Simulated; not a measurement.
# From PBE to G0W0: AsP (honeycomb bilayer), part 2 of 2

Aim: the quasiparticle gap of AsP (honeycomb bilayer), starting from PBE.

PBE, then G0W0 on it, plane waves, PAW. Known limits of the many-body steps: finite bands, screening cutoff and k mesh; no spin-orbit coupling in G0W0.

So far. Step 2 (Relaxation): The program's warnings for this run: xc potential rough in thin density. Step 3 (Bands along the symmetry lines): Over mesh and path the gap is 0.766 eV, from k = (0.067, 0.067, 0.000) to k = (0.350, 0.000, 0.000). The least direct gap found is 1.542 eV, at k = (0.250, 0.000, 0.000). On the 6×6×1 mesh alone the same run gives 0.828 eV, so that mesh misses an edge of PBE: 0.828 − 0.766 = +0.062 eV. The program's warnings for this run: xc potential rough in thin density.

## 4. The quasiparticle correction

G0W0 replaces the xc potential by a self-energy built once from the orbitals of the start. Levels are corrected in the window of bands that the input names, at points of the mesh.

This step: G0W0 on PBE, plane waves, PAW; PAW set soft_1.

input.yaml

```yaml
crystal:
  lattice:
    - [3.4291732804, 0.0, 0.0]
    - [-1.7145866402, 2.9697511748, 0.0]
    - [0.0, 0.0, 34.6]
  atoms:
    - { symbol: P, position: [0.3333333333, 0.6666666667, 0.4559943005] }
    - { symbol: As, position: [0.6666666667, 0.3333333333, 0.4177698964] }
    - { symbol: P, position: [0.3333333333, 0.6666666667, 0.5822301036] }
    - { symbol: As, position: [0.6666666667, 0.3333333333, 0.5440144437] }
  periodic: [true, true, false]
kpoints:
  mp_grid: { grid: [6, 6, 1] }
hamiltonian:
  xc: pbe
  pseudopotentials: { kind: paw, paw: { folder: soft_1 } }
scf:
  occupations: { method: fixed }
  convergence: { dr2_threshold: 1.0e-10 }
gw:
  n_empty_bands: 519
  ecut_chi: 75.0
  qp_bands: [v2, c2]
  qp_kpoints: band_edges
  screening: { model: contour_deformation }
```

The run is started by

```
dft run input.yaml --threads 4 --pin off --max-ram 17510MiB --backend cpu --events-out ev --progress --plain --runs-dir out
```

Numbers of over 12 decimals in the logs are rounded to 6 here.

Log:

```text
[...]
Crystal: 4 atoms, lattice volume = 352.359 Å³
Basis set: ecut = 420 eV, 6859 PW (Γ)
Bands: 24, of which v1, the nominal top of the filled ones, is band 20 counted from 1 (19 counted from 0)
Symmetry: 6 space group operations
[...]
k-points: 7 of 36 (time reversal used)
[...]
SCF iter  15: F=-11223.330656 eV  HF=-11223.330656 eV  |F-HF|=6.37e-11  |Δ(HF+E_count)|=  2.55e-11  Δρ=3.11e-8  dr2=6.72e-12  ethr=1.00e-12  ⟨swp⟩=12.0  Hψ=789  notcnv=0
SCF 1 converged in 15 iterations: F = -11223.330656 eV  dr2 = 6.72e-12
[...]
G₀W₀ screening: q 1/7
[... further progress lines ...]
SCF converged after 15 iterations
Free energy (F): -11223.330656 eV
[...]
Internal energy: -11223.330656 eV  (E = F + TS)
E sigma→0 (E₀):  -11223.330656 eV
Fermi energy:    -5.149584 eV
[...]
--- Band table (eV; the first three rows and the last of 7) ---
  k-point 0: bands = [... 16 lower, -5.9507, -5.5576, -5.5576, -5.2028, -3.0741, -2.4642, -2.1793, -2.1793]
  k-point 1: bands = [... 16 lower, -6.7024, -6.6817, -6.2856, -5.1496, -3.3341, -2.8363, -1.4577, -1.1363]
  k-point 2: bands = [... 16 lower, -7.6298, -7.2317, -6.5649, -6.1753, -4.3214, -3.4178, -2.0139, -1.1520]
  k-point 6: bands = [... 16 lower, -8.1700, -8.1479, -7.3104, -7.2152, -4.2904, -3.1718, -1.4733, -1.3134]
--- G₀W₀: contour deformation, 7 samples at zero and on the imaginary axis and 2 off it, 36 q-points, 519 empty bands' worth ---
  eigenvalues of the whole cell's RPA ε∞ on this k-mesh (on a slab, of 1 + 4πα/V) = 1.2178, 4.6224, 4.6224; static W/v taken at q = 0 is 0.405812
  gw.qp_kpoints: band_edges: 6 of 7 stored k-points solved, in 1 pass; an edge of the gap read off the rows below is read off those points alone
    valence top: of the k-points left out ik 5 came nearest to being solved in a further pass, in band 20 (counted from 1, as in the quasiparticle table): it holds the edge there only if its correction is more favourable than any solved in that band by at least 1.387 eV; those differ by 0.041 eV
    conduction bottom: of the k-points left out ik 5 came nearest to being solved in a further pass, in band 21 (counted from 1, as in the quasiparticle table): it holds the edge there only if its correction is more favourable than any solved in that band by at least 1.038 eV; those differ by 0.330 eV
    ik  band        ε_KS         Σx   Σc(E_QP)       V_xc       Z   E_QP_lin       E_QP  E_QP is
     0    19     -5.5576   -16.5229     1.0998   -15.0603  0.7411    -5.9231    -5.9204  root
     0    20     -5.2028   -14.2832     1.0577   -12.7462  0.7351    -5.6878    -5.6819  root
     0    21     -3.0741   -10.0734    -3.9446   -14.6316  0.7559    -2.4485    -2.4605  root
     0    22     -2.4642   -10.0703    -4.0972   -14.7792  0.7483    -1.8418    -1.8525  root
     1    19     -6.2856   -16.3768     1.3260   -14.6533  0.7328    -6.6842    -6.6831  root
     1    20     -5.1496   -14.9471     1.0929   -13.3925  0.7341    -5.6160    -5.6112  root
     1    21     -3.3341    -9.0970    -3.7070   -13.2881  0.7420    -2.8451    -2.8500  root
     1    22     -2.8363    -8.9399    -3.7993   -13.2198  0.7395    -2.3514    -2.3556  root
     2    19     -6.5649   -15.4020     1.5468   -13.3728  0.7207    -7.0554    -7.0474  root
     2    20     -6.1753   -15.2572     1.4629   -13.3218  0.7188    -6.6521    -6.6477  root
     2    21     -4.3214    -8.4965    -3.3184   -12.1716  0.7547    -3.9624    -3.9647  root
     2    22     -3.4178    -8.5599    -3.5859   -12.5372  0.7466    -3.0225    -3.0264  root
     3    19     -7.5911   -16.5679     1.9005   -14.2143  0.7198    -8.0534    -8.0442  root
     3    20     -6.9088   -15.4159     1.7655   -13.1551  0.7068    -7.4078    -7.4042  root
     3    21     -3.9901    -8.3214    -3.5611   -12.2500  0.7531    -3.6194    -3.6227  root
     3    22     -3.6319    -8.2352    -3.6015   -12.2184  0.7502    -3.2492    -3.2502  root
     4    19     -6.3848   -14.9624     1.6116   -12.8242  0.7184    -6.9211    -6.9114  root
     4    20     -5.5942   -15.5065     1.2700   -13.7824  0.7273    -6.0510    -6.0482  root
     4    21     -2.8144    -8.8848    -3.6479   -12.9583  0.7374    -2.3851    -2.3889  root
     4    22     -2.3475    -8.6209    -3.8796   -12.9472  0.7378    -1.8908    -1.9008  root
     6    19     -7.3104   -16.1604     1.8860   -13.7935  0.7249    -7.7989    -7.7912  root
     6    20     -7.2152   -16.0683     2.0797   -13.5143  0.6881    -7.6858    -7.6895  root
     6    21     -4.2904    -7.2973    -3.2728   -10.8541  0.7526    -4.0050    -4.0065  root
     6    22     -3.1718    -7.5897    -3.6730   -11.6338  0.7362    -2.7962    -2.8008  root
```

The job ended after 6.8 min (4 threads of Arm Neoverse V1, shared host; peak memory 5.6 GiB).

This step gave:

```
bands summed                                    : 539
plane waves in the screening matrix             : 559
q-points in the mesh                            : 36
G0W0 gap over the corrected points              : 1.605 eV
k of the valence top                            : 0, 0.1667, 0
k of the conduction bottom                      : 0.3333, 0.3333, 0
starting gap on the mesh                        : 0.8282 eV
Z at the valence top                            : 0.7341
Z at the conduction bottom                      : 0.7526
least direct G0W0 gap over the corrected points : 2.683 eV
```

Over 6 of 7 irreducible mesh points the G0W0 gap is 1.605 eV, from k = (0.000, 0.167, 0.000) to k = (0.333, 0.333, 0.000). The PBE gap of this run on the mesh is 0.828 eV. Other states bound it: the two that bound the G0W0 gap lie 0.859 eV apart in PBE, so state for state the correction is 1.605 − 0.859 = +0.746 eV, while gap against gap it is 1.605 − 0.828 = +0.777 eV.

Labels follow the order of the start: v1 is the top filled band, c1 the lowest empty one; levels that stay degenerate share a row, the window can cut a multiplet, doubted levels are not marked in this list, bands outside the window were not corrected, and the list may be a part of the corrected levels. The levels before and after the correction (eV, zero at the valence-band top of each column):

```tsv
	conduction bottom	valence top
Kohn-Sham	0.83	0.00
G0W0	1.60	0.00
```

```tsv
	level	occupation	energy (eV)
Kohn-Sham	(0 0.167 0) v2	2	-1.136
Kohn-Sham	(0 0.167 0) v1	2	0.000
Kohn-Sham	(0 0.167 0) c1	0	1.815
Kohn-Sham	(0 0.167 0) c2	0	2.313
Kohn-Sham	(0.333 0.333 0) v2	2	-2.161
Kohn-Sham	(0.333 0.333 0) v1	2	-2.066
Kohn-Sham	(0.333 0.333 0) c1	0	0.859
Kohn-Sham	(0.333 0.333 0) c2	0	1.978
G0W0	(0 0.167 0) v2	2	-1.072
G0W0	(0 0.167 0) v1	2	0.000
G0W0	(0 0.167 0) c1	0	2.761
G0W0	(0 0.167 0) c2	0	3.256
G0W0	(0.333 0.333 0) v2	2	-2.180
G0W0	(0.333 0.333 0) v1	2	-2.078
G0W0	(0.333 0.333 0) c1	0	1.605
G0W0	(0.333 0.333 0) c2	0	2.810
```

The parts of the quasiparticle energy for the two states that bound the G0W0 gap, in eV on the run's own scale (QP = start + Σx + Σc − Vxc, with Σc at the quasiparticle energy):

```tsv
edge	k	band	start	Σx	Σc	Vxc	Z	QP
valence top	(0.000, 0.167, 0.000)	20	−5.150	−14.947	1.093	−13.393	0.734	−5.611
conduction bottom	(0.333, 0.333, 0.000)	21	−4.290	−7.297	−3.273	−10.854	0.753	−4.006
```

## 5. Spin-orbit coupling in PBE

This run has two-component orbitals with spin-orbit coupling.

This step: DFT, PBE with spin-orbit coupling, plane waves, PAW; PAW set soft_1.

input.yaml

```yaml
crystal:
  lattice:
    - [3.4291732804, 0.0, 0.0]
    - [-1.7145866402, 2.9697511748, 0.0]
    - [0.0, 0.0, 34.6]
  atoms:
    - { symbol: P, position: [0.3333333333, 0.6666666667, 0.4559943005] }
    - { symbol: As, position: [0.6666666667, 0.3333333333, 0.4177698964] }
    - { symbol: P, position: [0.3333333333, 0.6666666667, 0.5822301036] }
    - { symbol: As, position: [0.6666666667, 0.3333333333, 0.5440144437] }
  periodic: [true, true, false]
kpoints:
  mp_grid: { grid: [6, 6, 1] }
  band_path:
    path:
      - [0.0, 0.0, 0.0]
      - [0.5, 0.0, 0.0]
      - [0.3333333333, 0.3333333333, 0.0]
      - [0.0666666667, 0.0666666667, 0.0]
      - [0.35, 0.0, 0.0]
      - [0.25, 0.0, 0.0]
    npoints: 1
hamiltonian:
  xc: pbe
  pseudopotentials: { kind: paw_fr, paw: { folder: soft_1 } }
scf:
  occupations: { method: fermi_dirac, width: 0.02 }
  n_extra_bands: 10
magnetization:
  noncollinear: true
  spin_orbit: true
output:
  eigenvalues: true
  forces: true
  stress: true
```

Log:

```text
[...]
non-collinear run that drives no moment, with spin-orbit: no starting moment large enough to seed its density (crystal.atoms[].spin), no starting occupations that ask for one, no magnetisation constraint and no magnetic field, so the semilocal B_xc is pinned to zero
Crystal: 4 atoms, lattice volume = 352.359 Å³
Basis set: ecut = 420 eV, 6859 PW (Γ), exchange–correlation on 48×48×480 points (8 copies of the dense FFT grid, shifted against one another)
Bands: 50, of which v1, the nominal top of the filled ones, is band 40 counted from 1 (39 counted from 0)
Symmetry: 6 space group operations + 6 with time reversal
[...]
k-points: 7 of 36 (time reversal used)
Projection manifold: j_resolved (fully-relativistic pseudo-atomic orbitals)
[...]
SCF iter   1: F=—  HF=-11223.788934 eV  |F-HF|=—  |Δ(HF+E_count)|=         —  Δρ=1.67e-2  dr2=1.29e0  dr2_m=0.00e0 (ungated)  ethr=3.10e-3  |M|=0.00e0 ∫|m|=0.00e0 μB  |m|>n=0.0e0 m-floor=0.0e0 τ_xc=0.0e0  β_m=0.30  ⟨swp⟩=12.1  Hψ=2213  notcnv=0
[...]
spin=Noncollinear: Resta preconditioning applied to the charge; magnetization (m_x, m_y, m_z) channels mix plain (no charge-response kernel on spin).
SCF iter   2: F=—  HF=-11223.673025 eV  |F-HF|=—  |Δ(HF+E_count)|=   1.16e-1  Δρ=1.14e-2  dr2=5.73e-1  dr2_m=0.00e0 (ungated)  ethr=3.10e-3  |M|=0.00e0 ∫|m|=0.00e0 μB  |m|>n=0.0e0 m-floor=0.0e0 τ_xc=0.0e0  β_m=0.35  ⟨swp⟩=3.3  Hψ=517  notcnv=0  defer=26
[...]
SCF iter  10: F=-11223.589895 eV  HF=-11223.589895 eV  |F-HF|=4.18e-9  |Δ(HF+E_count)|=   1.48e-7  Δρ=2.05e-6  dr2=1.70e-8  dr2_m=0.00e0 (ungated)  ethr=2.50e-10  |M|=0.00e0 ∫|m|=0.00e0 μB  |m|>n=0.0e0 m-floor=0.0e0 τ_xc=0.0e0  ⟨swp⟩=19.0  Hψ=2068  notcnv=0
SCF 1 converged in 10 iterations: F = -11223.589895 eV  dr2 = 1.70e-8
[...]
SCF converged after 10 iterations
Magnetization: |M| = 0.0000 μB,  M = (+0.0000, +0.0000, +0.0000) μB
Absolute magnetization: 0.0000 μB (∫|m|)
  site 0: m = (+0.0000, +0.0000, +0.0000) μB, |m| = 0.0000 μB  (R = 0.98 Å)
  site 1: m = (+0.0000, +0.0000, +0.0000) μB, |m| = 0.0000 μB  (R = 0.98 Å)
  site 2: m = (+0.0000, +0.0000, +0.0000) μB, |m| = 0.0000 μB  (R = 0.98 Å)
  site 3: m = (+0.0000, +0.0000, +0.0000) μB, |m| = 0.0000 μB  (R = 0.98 Å)
Free energy (F): -11223.589895 eV
[...]
Internal energy: -11223.589895 eV  (E = F + TS)
E sigma→0 (E₀):  -11223.589895 eV
Fermi energy:    -4.736482 eV
[...]
--- Forces (eV/Å), atoms counted from 1 ---
  atom   1  P      0.00000000    -0.00000000    -0.09168431
  atom   2  As    -0.00000000     0.00000000    -0.06629438
  atom   3  P      0.00000000    -0.00000000     0.05181452
  atom   4  As     0.00000000     0.00000000     0.10618313
  max |Σ_I F_I| component: 1.90e-5 eV/Å
--- 2D stress c σ (N/m, compression-positive) ---
        2.028622      -0.000000       0.000000
       -0.000000       2.028622       0.000000
        0.000000       0.000000       0.000000
  P = ½ c Tr σ = 2.0286 N/m
--- Band table (eV; the first three rows and the last of 7) ---
  k-point 0: bands = [... 36 lower, -5.4886, -5.4886, -5.1898, -5.1898, -3.0768, -3.0768, -2.4740, -2.4740, ... 6 higher]
  k-point 1: bands = [... 36 lower, -6.2881, -6.2865, -5.1624, -5.1338, -3.3455, -3.3237, -2.8546, -2.8224, ... 6 higher]
  k-point 2: bands = [... 36 lower, -6.5866, -6.5377, -6.1948, -6.1529, -4.3391, -4.3019, -3.4406, -3.3964, ... 6 higher]
  k-point 6: bands = [... 36 lower, -7.3411, -7.3035, -7.2236, -7.1862, -4.3157, -4.2640, -3.2034, -3.1413, ... 6 higher]
  ° read free of the cell's end (the report's vacuum.weakly_bound_levels)
```

Run time: 17 s. Hardware: 4 threads; peak memory 1.6 GiB.

This step gave:

* gap: 0.7398 eV
* valence top at: k = (0.067, 0.067, 0.000)
* conduction bottom at: k = (0.350, 0.000, 0.000)
* least direct gap: 1.506 eV
* cell height: 34.6 Å
* thickness between outer atoms: 5.690 Å
* ionisation potential (top face): 5.523 eV
* electron affinity (top face): 4.783 eV

Over mesh and listed points the gap is 0.740 eV, from k = (0.067, 0.067, 0.000) to k = (0.350, 0.000, 0.000). The least direct gap found is 1.506 eV, at k = (0.250, 0.000, 0.000). On the 6×6×1 mesh alone the same run gives 0.795 eV, so that mesh misses an edge of PBE+SOC: 0.795 − 0.740 = +0.055 eV. PBE+SOC against PBE: 0.740 − 0.766 = −0.026 eV, with the same mesh, set of files (read in its fully relativistic form for the spin-orbit run) and cutoff, and both edges at the same k points. The spin-orbit run sees mesh and listed points alone, so its gap is an upper bound: the coupling can move an edge off these points, the more so as this crystal has no centre of inversion, and the change over the zone, its sign included where it is small, is not known.

## 6. The runs together

Each gap is the least one over the points named; times are wall times on shared hosts, not benchmarks. A G0W0 time includes the run's own self-consistent start. Runs with listed points see these and the mesh alone, so an edge that moves elsewhere is missed. Rows marked * are further runs, not shown as steps, whose inputs differ from the G0W0 step on the same start in the columns given; solver thresholds can differ too.

```tsv
level	mesh	files, cutoff	bands summed, screening	points	gap (eV)	valence top	conduction bottom	least direct gap (eV)	time
PBE	6×6×1	soft_1 PAW, 420 eV	-	mesh and path	0.766	(0.067, 0.067, 0.000)	(0.350, 0.000, 0.000)	1.542	4.7 s
PBE+SOC	6×6×1	soft_1 PAW, 420 eV	-	mesh and listed points	0.740	(0.067, 0.067, 0.000)	(0.350, 0.000, 0.000)	1.506	17 s
G0W0@PBE*	6×6×1	soft_1 PAW, 420 eV	230, 41 eV	6 of 7 irreducible mesh points	1.459	(0.000, 0.167, 0.000)	(0.333, 0.333, 0.000)	2.595	70 s
G0W0@PBE	6×6×1	soft_1 PAW, 420 eV	539, 75 eV	6 of 7 irreducible mesh points	1.605	(0.000, 0.167, 0.000)	(0.333, 0.333, 0.000)	2.683	6.8 min
```

## 7. What came out

| Item | Value |
| --- | --- |
| PBE gap over mesh and path | 0.766 eV, from k = (0.067, 0.067, 0.000) to k = (0.350, 0.000, 0.000) |
| G0W0@PBE gap over 6 of 7 irreducible mesh points | 1.605 eV, from k = (0.000, 0.167, 0.000) to k = (0.333, 0.333, 0.000) |
| PBE+SOC gap over mesh and listed points | 0.740 eV |
| GW settings | 6×6×1 mesh, 519 empty bands, screening to 75 eV, PAW set soft_1 files |
| known limits | finite bands, screening cutoff and k mesh; no spin-orbit coupling in G0W0 |

Over 6 of 7 irreducible mesh points the G0W0 gap is 1.605 eV, from k = (0.000, 0.167, 0.000) to k = (0.333, 0.333, 0.000). The PBE gap of this run on the mesh is 0.828 eV. Other states bound it: the two that bound the G0W0 gap lie 0.859 eV apart in PBE, so state for state the correction is 1.605 − 0.859 = +0.746 eV, while gap against gap it is 1.605 − 0.828 = +0.777 eV. The valence state moves by −5.611 − (−5.150) = −0.461 eV and the conduction state by −4.006 − (−4.290) = +0.284 eV, on the run's own scale; with 230 bands the edge states move by −0.156 and +0.444 eV, so the split between the edges depends on the bands and cutoff. Over mesh and path, PBE puts the valence top at k = (0.067, 0.067, 0.000) and conduction bottom at k = (0.350, 0.000, 0.000), where no G0W0 correction was computed. The G0W0 gap over the whole zone is therefore not known from this run; at its settings it can only be equal to or under the 1.605 eV found, and no correction is carried over from another point. For the start itself the gap is 0.766 eV over mesh and path and 0.828 eV on the mesh of the G0W0 run. From 230 bands and 41 eV to 539 bands and 75 eV the gap moves by 1.605 − 1.459 = +0.146 eV; bands and screening cutoff rise together, so their parts are not told apart. Two runs can't test a law of convergence, so the limit is not known. PBE+SOC against PBE: 0.740 − 0.766 = −0.026 eV, with the same mesh, set of files (read in its fully relativistic form for the spin-orbit run) and cutoff, and both edges at the same k points. The spin-orbit run sees mesh and listed points alone, so its gap is an upper bound: the coupling can move an edge off these points, the more so as this crystal has no centre of inversion, and the change over the zone, its sign included where it is small, is not known. What spin-orbit coupling does to the G0W0 levels was not computed, so no sum with the G0W0 gap is formed. The G0W0 runs are scalar-relativistic. No pair of G0W0 runs that differ in the mesh alone is shown (6×6×1 is a supercell whose nearest images lie 21 Å apart), so the error from the mesh is not known here. G0W0 is shown with one set of atomic data (soft_1 PAW), so the error from the files is not known here.

[Paths, hosts, dates, memory and timing lines, banners, echoed tables and standing remarks are left out of the program output.]

[Logs are printed without paths, hosts, clocks, repeated set-up lines and the standing remarks that a program may print on its own settings, such as how far it seeks lower states.]

[Runs of the session that timed out or met a known fault of the program may be left out.]

[Cells called generated may have been cut or substituted from an entry of the Crystallography Open Database or the Materials Project.]

[Hosts, paths, dates, database ids (printed as entryN), source tags and the programs' standing remarks are cut or masked in the printed files.]
